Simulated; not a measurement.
# Zr/AlN/TaC: current against voltage, part 4 of 4

Aim: the current through Zr/AlN/TaC at finite bias, with the potential solved under that bias. The lower electrode is Zr hcp(0001), the upper one TaC rock salt(111); the barrier is AlN zinc blende(111) (whole bilayers). In the first transport cell, after relaxation, the nearest pair of electrode and barrier is Zr–N at 2.12 Å, along the normal, at the lower face and Ta–Al at 3.20 Å, at a slant, at the upper one. All share a net of side 3.111 Å, which strains the lower electrode by -3.7 %, the upper one by -1.8 % and the barrier by +0.0 %, against typed lattice constants near PBE's. The first steps treat the bulk electrodes alone.

PBE DFT, plane waves, PAW files (the session's first sound run).

So far. Step 4 (Relaxing the interfaces): The largest force component on a free atom ends at 0.030 eV/Å. At one or more of this run's solves the program warned of density in the dipole ramp over its bound, where dipole, forces and levels can be off. Step 5 (Current under bias): All 5 points reached self-consistency. On every other mesh point the currents change by up to 34 %. The leads' potential repeats within 73 meV, on the large side, so longer leads could move the currents.

**6. T(E) of the junction**

This step: PBE DFT, plane waves, PAW files; ballistic transmission by layer matching between semi-infinite leads.

System of this step: Zr/AlN/TaC. The cell holds 30 atoms: 11 Zr, 2 N, 2 Al, 8 Ta and 7 C. Its edges and angles: a = 3.111 Å, b = 3.111 Å, c = 67.141 Å, α = 90.0°, β = 90.0°, γ = 120.0°. Regions: left electrode, 11 atoms (11 Zr); barrier, 4 atoms (2 N and 2 Al); right electrode, 15 atoms (8 Ta and 7 C). Vacuum lies along c.

The relaxed core is set between ideal electrode layers (this cell holds 4 atomic planes between the electrodes; where that differs from the relaxed slab, whole periods were copied in or cut out without a new relaxation), which the solver continues as semi-infinite leads. A wide energy window on a coarse mesh (12×12) shows where the Fermi level lies against the barrier's bands; the projected density of states shows how far the metals' states reach in.

Input file input.yaml:

```yaml
crystal:
  lattice:
    - [3.111, 0.0, 0.0]
    - [-1.5555, 2.6942050312, 0.0]
    - [0.0, 0.0, 67.1413616794]
  atoms:
    - { symbol: Zr, position: [0.33333333, 0.66666667, 0.1042576413] }
    - { symbol: Zr, position: [0.0, 0.0, 0.1442329276] }
    - { symbol: Zr, position: [0.33333333, 0.66666667, 0.184208214] }
    - { symbol: Zr, position: [0.0, 0.0, 0.2241835003] }
    - { symbol: Zr, position: [0.33333333, 0.66666667, 0.2641587866] }
    - { symbol: Zr, position: [0.0, 0.0, 0.304134073] }
    - { symbol: Zr, position: [0.33333333, 0.66666667, 0.3441093593] }
    - { symbol: Zr, position: [0.0, 0.0, 0.3840846457] }
    - { symbol: Zr, position: [0.33333333, 0.66666667, 0.424059932] }
    - { symbol: Zr, position: [0.0, 0.0, 0.4640352184] }
    - { symbol: Zr, position: [0.33333333, 0.66666667, 0.5067582126] }
    - { symbol: "N", position: [0.33333333, 0.66666667, 0.5383019936] }
    - { symbol: Al, position: [0.66666667, 0.33333333, 0.5476540489] }
    - { symbol: "N", position: [0.66666667, 0.33333333, 0.5759206698] }
    - { symbol: Al, position: [0.0, 0.0, 0.586406588] }
    - { symbol: Ta, position: [0.33333333, 0.66666667, 0.6257744385] }
    - { symbol: C, position: [0.66666667, 0.33333333, 0.6424784431] }
    - { symbol: Ta, position: [0.0, 0.0, 0.6619602828] }
    - { symbol: C, position: [0.33333333, 0.66666667, 0.6814421224] }
    - { symbol: Ta, position: [0.66666667, 0.33333333, 0.7009239621] }
    - { symbol: C, position: [0.0, 0.0, 0.7204058018] }
    - { symbol: Ta, position: [0.33333333, 0.66666667, 0.7398876414] }
    - { symbol: C, position: [0.66666667, 0.33333333, 0.7593694811] }
    - { symbol: Ta, position: [0.0, 0.0, 0.7788513208] }
    - { symbol: C, position: [0.33333333, 0.66666667, 0.7983331604] }
    - { symbol: Ta, position: [0.66666667, 0.33333333, 0.8178150001] }
    - { symbol: C, position: [0.0, 0.0, 0.8372968397] }
    - { symbol: Ta, position: [0.33333333, 0.66666667, 0.8567786794] }
    - { symbol: C, position: [0.66666667, 0.33333333, 0.8762605191] }
    - { symbol: Ta, position: [0.0, 0.0, 0.8957423587] }
kpoints:
  mp_grid: { grid: [12, 12, 1] }
scf:
  occupations: { method: fermi_dirac, width: 0.1 }
  max_iter: 150
hamiltonian:
  xc: pbe
output:
  transmission:
    kmesh: [12, 12]
    e_range: [-2, 3]
    de: 0.1
    leads: [[4, 6], [22, 24]]
  dos: { projected: true, e_range: [-6, 5], de: 0.05 }
  write_potential: true
  write_density: true
  volumetric_format: npy
```

Started as:

```
dft run input.yaml --threads 4 --pin off --max-ram 16384MiB --backend cpu --events-out ev --progress --plain --runs-dir out
```

Numbers of over 12 decimals in the logs are rounded to 6 here.

What it wrote:

```text
[...]
Crystal: 30 atoms, lattice volume = 562.757 Å³
Basis set: ecut = 420 eV, 10941 PW (Γ)
Bands: 170, of which v1, the nominal top of the filled ones, is band 140 counted from 1 (139 counted from 0)
Symmetry: 6 space group operations
[...]
k-points: 19 of 144 (time reversal used)
[...]
SCF iter   1: F=—  HF=-129090.779626 eV  |F-HF|=—  |Δ(HF+E_count)|=         —  Δρ=1.13e-2  dr2=1.64e2  ethr=1.77e-3  ⟨swp⟩=8.0  Hψ=14825  notcnv=0
[...]
SCF iter   9: F=-129090.268297 eV  HF=-129090.268297 eV  |F-HF|=9.37e-9  |Δ(HF+E_count)|=   1.16e-8  Δρ=8.96e-7  dr2=1.91e-8  ethr=3.57e-11  ⟨swp⟩=10.5  Hψ=9843  notcnv=0
SCF 1 converged in 9 iterations: F = -129090.268297 eV  dr2 = 1.91e-8
[...]
transmission: 126 of 1254 steps passed
transmission: 251 of 1254 steps passed
[...]
transmission: 1254 of 1254 steps passed
[...]
SCF converged after 9 iterations
Free energy (F): -129090.268297 eV
[...]
Internal energy: -129089.588287 eV  (E = F + TS)
E sigma→0 (E₀):  -129089.928292 eV
Entropy (-TS):   -0.680010 eV (-22.667 meV/atom)
Fermi energy:    12.402174 eV
[...]
--- Band table (eV; the first three rows and the last of 19) ---
  k-point 0: bands = [... 136 lower, 12.3064, 12.3748, 12.5047, 12.6296, 12.6721, 12.7729, 12.8585, 12.8585, ... 26 higher]
  k-point 1: bands = [... 136 lower, 12.3988, 12.4259, 12.5269, 12.5457, 12.6357, 12.6769, 12.7193, 12.8012, ... 26 higher]
  k-point 2: bands = [... 136 lower, 12.2545, 12.2931, 12.3612, 12.4059, 12.4076, 12.4463, 12.5012, 12.6748, ... 26 higher]
  k-point 18: bands = [... 136 lower, 12.2374, 12.4538, 12.4958, 12.5036, 12.5098, 12.5259, 12.5378, 12.5556, ... 26 higher]
--- Transmission ---
  basis      : 73 plane waves across, 66 finite elements along
  points     : 19, standing for a mesh of 12 x 12
  energies   : 51 from -2.000000 to 3.000000 eV about the Fermi level, 0.100000 eV apart; the leads are filled to 0.000000 eV, and channels, transmission and decay are at 0.000000 eV
  crystal 0  : Zr2, at the sites [4, 6], period 5.3680 Å, over 26.84 Å; its Hamiltonian steps by up to 59.6 meV: too much for a lead, lay more layers or, if its atoms are ordered, name the step of that order
    offset         : up to 0.0000 Å between an atom of the period and one for which it stands
    channels       : 7.430556e-1 a spin
    conductance    : none, the energies end too early or step too widely for 300 K: set another output.transmission.e_range or a lower de, or, where they end at an eighth of basis.ecutwfc, a higher one
    slowest decay  : 0.0194 /Å at (0.4167, 0.0000)
  crystal 1  : Ta1C1, at the sites [22, 24], period 2.6161 Å, over 18.31 Å; its Hamiltonian steps by up to 43.3 meV: too much for a lead, lay more layers or, if its atoms are ordered, name the step of that order
[...]
channels       : 1.250000e0 a spin
[...]
slowest decay  : 0.3021 /Å at (0.3333, 0.3333)
  junction   : crystal 0 to crystal 1, 19.78 to 49.55 Å
    transmission   : 1.408050e-2 a spin
[...]
```

Elapsed: 3 min, on 4 threads of Arm Neoverse V1, shared host; peak memory 3.4 GiB.

This step gave:

| Quantity | Value |
| --- | --- |
| free energy | -129090.2683 eV |
| Fermi energy | 12.40 eV |
| level to which the leads are filled | 0 eV from the Fermi level |
| transmission at the Fermi level (a spin, zone mean) | 0.01408 |
| channels of the lower lead | 0.7431 |
| channels of the upper lead | 1.25 |
| potential step in the lower lead | 59.6 meV |
| potential step in the upper lead | 43.3 meV |

One spin. Table of transmission, zone mean by energy, zero at the Fermi level:

| energy (eV) | transmission, zone mean |
| --- | --- |
| -2.00 | 2.7e-4 |
| -1.90 | 0.00103 |
| -1.70 | 0.00931 |
| -1.60 | 0.0483 |
| -1.50 | 0.0212 |
| -1.30 | 0.0339 |
| -1.20 | 0.0283 |
| -1.10 | 0.0183 |
| -0.90 | 0.0185 |
| -0.80 | 0.0233 |
| -0.70 | 0.0500 |
| -0.60 | 0.0394 |
| -0.50 | 0.0512 |
| -0.40 | 0.0360 |
| -0.20 | 0.0146 |
| -0.10 | 0.0121 |
| 0.00 | 0.0141 |
| 0.20 | 0.100 |
| 0.30 | 0.0563 |
| 0.40 | 0.0618 |
| 0.50 | 0.125 |
| 0.60 | 0.123 |
| 0.70 | 0.0600 |
| 0.80 | 0.0416 |
| 1.00 | 0.0182 |
| 1.10 | 0.0151 |
| 1.20 | 0.00969 |
| 1.40 | 0.00728 |
| 1.50 | 0.00594 |
| 1.60 | 0.00699 |
| 1.80 | 0.0126 |
| 1.90 | 0.0288 |
| 2.10 | 0.00704 |
| 2.20 | 0.00707 |
| 2.30 | 0.0113 |
| 2.50 | 0.0181 |
| 2.60 | 0.0136 |
| 2.70 | 0.0113 |
| 2.90 | 0.0107 |
| 3.00 | 0.00692 |

One spin. Open channels, zone mean against energy, zero at the Fermi level:

```csv
energy (eV),lower lead,upper lead
-2.00,0.854,0.333
-1.80,0.660,0.438
-1.50,0.535,0.576
-1.30,0.979,0.618
-1.00,1.03,0.896
-0.80,1.27,0.938
-0.60,1.27,0.972
-0.30,0.771,1.12
-0.10,0.618,1.21
0.00,0.743,1.25
0.10,0.979,1.29
0.40,1.39,1.29
0.60,1.03,1.38
0.90,1.06,1.60
1.10,0.826,1.76
1.30,1.08,1.93
1.60,1.03,1.64
1.80,1.16,1.81
2.00,1.12,2.06
2.30,1.12,2.35
2.50,1.08,2.37
2.80,1.28,2.08
3.00,0.924,1.83
```

Transmission over k1 and k2. At 0.0000 eV from the Fermi level.

Ten even steps from '0' (0.000) to '9' (0.159):
```
200000020000
000000000000
500000000500
000020200000
200000000002
900020002000
220000000000
000000202000
500500000000
000000000000
200002000000
920502920502
```
Columns: k1 (b1) from -0.5 to 0.417; rows upwards: k2 (b2) from -0.5 to 0.417.

Open channels of the lower lead over k1 and k2. At 0.0000 eV from the Fermi level.

Values, 12 rows by 12 columns:
```
1.00 0.00 0.00 0.00 0.00 0.00 0.00 1.00 2.00 2.00 2.00 2.00
0.00 0.00 0.00 0.00 2.00 0.00 0.00 0.00 0.00 2.00 0.00 2.00
2.00 0.00 0.00 0.00 0.00 0.00 0.00 0.00 0.00 2.00 2.00 2.00
0.00 0.00 2.00 0.00 2.00 1.00 2.00 0.00 2.00 0.00 0.00 2.00
1.00 0.00 0.00 0.00 1.00 2.00 2.00 1.00 0.00 0.00 0.00 1.00
1.00 0.00 0.00 0.00 2.00 2.00 2.00 2.00 2.00 0.00 0.00 0.00
1.00 1.00 0.00 0.00 0.00 1.00 2.00 2.00 1.00 0.00 0.00 0.00
0.00 2.00 0.00 0.00 2.00 0.00 2.00 1.00 2.00 0.00 2.00 0.00
2.00 2.00 2.00 2.00 0.00 0.00 0.00 0.00 0.00 0.00 0.00 0.00
0.00 2.00 0.00 2.00 0.00 0.00 0.00 0.00 2.00 0.00 0.00 0.00
1.00 2.00 2.00 2.00 2.00 1.00 0.00 0.00 0.00 0.00 0.00 0.00
1.00 1.00 0.00 2.00 0.00 1.00 1.00 1.00 0.00 2.00 0.00 1.00
```
Columns: k1 (b1) from -0.5 to 0.417; rows upwards: k2 (b2) from -0.5 to 0.417.

Open channels of the upper lead over k1 and k2. At 0.0000 eV from the Fermi level.

Values, 12 rows by 12 columns:
```
1.00 1.00 1.00 2.00 2.00 1.00 1.00 1.00 1.00 1.00 1.00 1.00
1.00 1.00 1.00 1.00 1.00 1.00 1.00 1.00 1.00 1.00 0.00 1.00
2.00 2.00 1.00 1.00 1.00 1.00 1.00 1.00 2.00 2.00 1.00 1.00
1.00 2.00 1.00 1.00 2.00 2.00 2.00 1.00 1.00 2.00 1.00 1.00
1.00 1.00 1.00 1.00 2.00 2.00 2.00 2.00 1.00 1.00 1.00 1.00
1.00 1.00 1.00 1.00 2.00 2.00 3.00 2.00 2.00 1.00 1.00 1.00
1.00 1.00 1.00 1.00 1.00 2.00 2.00 2.00 2.00 1.00 1.00 1.00
1.00 1.00 1.00 2.00 1.00 1.00 2.00 2.00 2.00 1.00 1.00 2.00
2.00 1.00 1.00 2.00 2.00 1.00 1.00 1.00 1.00 1.00 1.00 2.00
1.00 1.00 0.00 1.00 1.00 1.00 1.00 1.00 1.00 1.00 1.00 1.00
1.00 1.00 1.00 1.00 1.00 1.00 1.00 1.00 2.00 2.00 1.00 1.00
1.00 1.00 1.00 2.00 1.00 1.00 1.00 1.00 1.00 2.00 1.00 1.00
```
Columns: k1 (b1) from -0.5 to 0.417; rows upwards: k2 (b2) from -0.5 to 0.417.

Projected DOS an atom over height of the atomic layer and energy from the Fermi level. Layers: Zr Zr Zr Zr Zr Zr Zr Zr Zr Zr Zr N Al N Al Ta C Ta C Ta C Ta C Ta C Ta C Ta C Ta; projections on atoms miss part of the total, and the computed bands can run out at the top of the range; a column is the mean of 2 neighbouring layers, the last of those left over.

Ten even steps from '0' (0.00 states/eV) to '9' (1.76 states/eV), each cell a mean:
```
666662022122224
566652021222223
777784011222222
998894021211211
989984031211112
854453041121214
766672011111115
888883011111114
877773021111113
555552141000012
666673141111112
777773221111100
566662200000000
344533300110011
122216311212112
100016310111112
010114323332335
000001225444344
000003339888875
000003226899962
000001213232333
000000112111111
```
Columns: height of the atomic layer (Å) from 8.34 to 59.5 (not evenly spaced); rows upwards: energy from the Fermi level (eV) from -6 to 1.95.

At the Fermi level the transmission is 0.014, as a zone mean for one spin on this coarse mesh. At the Fermi level the layers of this cell's barrier hold from 0.065 to 0.21 states an eV and atom: none is empty there, through tails of the electrodes' states or through bands of its own. In the worse lead the potential repeats within 60 meV, which the program flags as too much for a lead, so G carries that doubt.

**7. A check of the settings**

This step: PBE DFT, plane waves, PAW files; current against voltage, self-consistent between two reservoirs; changed: basis.ecutrho_ratio = 1.

System of this step: Zr/AlN/TaC. The cell holds 31 atoms: 11 Zr, 2 N, 2 Al, 8 Ta and 8 C. Cell: a = 3.111 Å, b = 3.111 Å, c = 68.449 Å, α = 90.0°, β = 90.0°, γ = 120.0°. Regions: left electrode, 11 atoms (11 Zr); barrier, 4 atoms (2 N and 2 Al); right electrode, 16 atoms (8 Ta and 8 C). Vacuum lies along c.

The setting was drawn as a possible misstep, on purpose. Where the input is shown as a difference, that is against the step before, not the twin.

Input file input.yaml:

```yaml
crystal:
  lattice:
    - [3.111, 0.0, 0.0]
    - [-1.5555, 2.6942050312, 0.0]
    - [0.0, 0.0, 68.4493989224]
  atoms:
    - { symbol: Zr, position: [0.33333333, 0.66666667, 0.1022653246] }
    - { symbol: Zr, position: [0.0, 0.0, 0.1414767012] }
    - { symbol: Zr, position: [0.33333333, 0.66666667, 0.1806880778] }
    - { symbol: Zr, position: [0.0, 0.0, 0.2198994544] }
    - { symbol: Zr, position: [0.33333333, 0.66666667, 0.259110831] }
    - { symbol: Zr, position: [0.0, 0.0, 0.2983222076] }
    - { symbol: Zr, position: [0.33333333, 0.66666667, 0.3375335842] }
    - { symbol: Zr, position: [0.0, 0.0, 0.3767449608] }
    - { symbol: Zr, position: [0.33333333, 0.66666667, 0.4159563373] }
    - { symbol: Zr, position: [0.0, 0.0, 0.4551677139] }
    - { symbol: Zr, position: [0.33333333, 0.66666667, 0.497074291] }
    - { symbol: "N", position: [0.33333333, 0.66666667, 0.5280152845] }
    - { symbol: Al, position: [0.66666667, 0.33333333, 0.5371886263] }
    - { symbol: "N", position: [0.66666667, 0.33333333, 0.5649150847] }
    - { symbol: Al, position: [0.0, 0.0, 0.5752006217] }
    - { symbol: Ta, position: [0.33333333, 0.66666667, 0.6138161703] }
    - { symbol: C, position: [0.66666667, 0.33333333, 0.6302009689] }
    - { symbol: Ta, position: [0.0, 0.0, 0.6493105193] }
    - { symbol: C, position: [0.33333333, 0.66666667, 0.6684200698] }
    - { symbol: Ta, position: [0.66666667, 0.33333333, 0.6875296203] }
    - { symbol: C, position: [0.0, 0.0, 0.7066391707] }
    - { symbol: Ta, position: [0.33333333, 0.66666667, 0.7257487212] }
    - { symbol: C, position: [0.66666667, 0.33333333, 0.7448582717] }
    - { symbol: Ta, position: [0.0, 0.0, 0.7639678221] }
    - { symbol: C, position: [0.33333333, 0.66666667, 0.7830773726] }
    - { symbol: Ta, position: [0.66666667, 0.33333333, 0.8021869231] }
    - { symbol: C, position: [0.0, 0.0, 0.8212964735] }
    - { symbol: Ta, position: [0.33333333, 0.66666667, 0.840406024] }
    - { symbol: C, position: [0.66666667, 0.33333333, 0.8595155745] }
    - { symbol: Ta, position: [0.0, 0.0, 0.8786251249] }
    - { symbol: C, position: [0.33333333, 0.66666667, 0.8977346754] }
kpoints:
  mp_grid: { grid: [12, 12, 1] }
scf:
  occupations: { method: fermi_dirac, width: 0.1 }
  max_iter: 150
hamiltonian:
  xc: pbe
output:
  current_voltage:
    bias: [0.3, 0.5, -0.3, -0.5]
    kmesh: [18, 18]
    leads: [[4, 6], [22, 24]]
    electrode_ends: [10, 15]
  write_potential: true
  write_density: true
  volumetric_format: npy
basis:
  ecutrho_ratio: 1
```

What it wrote:

```text
Error: output.current_voltage with basis.ecutrho_ratio < 4 — the transmission solver reads the potential up to twice the cutoff's wavenumber; raise basis.ecutrho_ratio to 4 or more, or drop output.current_voltage
```

Elapsed: 0.02 s, on 4 threads; peak memory 0.031 GiB.

The program refused the input before any cycle.

The program's message: “Error: output.current_voltage with basis.ecutrho_ratio < 4 — the transmission solver reads the potential up to twice the cutoff's wavenumber; raise basis.ecutrho_ratio to 4 or more, or drop output.cur …”

The change that led to it: basis.ecutrho_ratio = 1.

**8. What came out**

```yaml
conductance_at_zero_bias: 1.6e13 S/m²
current_density_at_minus_0p5_v: -3.1e13 A/m²
current_density_at_minus_0p3_v: -1.1e13 A/m²
current_density_at_plus_0p3_v: 1.1e13 A/m²
current_density_at_plus_0p5_v: 3.5e13 A/m²
```

What this shows: At 0.5 V the junction carries 3.5e13 A/m². Against the linear law (zero-bias conductance times bias) the currents are 3.7 (-0.5 V), 2.2 (-0.3 V), 2.2 (+0.3 V) and 4.2 (+0.5 V) times as large. At the Fermi level the layers of the barrier in the wide-window run (4 planes) hold from 0.065 to 0.21 states an eV and atom: none is empty there, through tails of the electrodes' states or through bands of its own. The forward current is 1.0 times the reverse one at ±0.3 V and 1.1 times the reverse one at ±0.5 V. On every other mesh point the current differs by up to 34 %, and the leads' misfit reaches 73 meV; ratios near 1 within such errors aren't resolved. Between 90 and 95 % of the bias drops across the junction. No spin-orbit coupling, phonons, disorder or image charges enter; the interfaces are ordered, one cell wide and lattice-matched by strain. Semilocal gaps are too small, which can bring a band edge of the barrier nearer to the Fermi level than it is.

[Logs are printed without paths, hosts, clocks, repeated set-up lines and the standing remarks that a program may print on its own settings, such as how far it seeks lower states.]

[Hosts, paths, dates, database ids (printed as entryN), source tags and the programs' standing remarks are cut or masked in the printed files.]
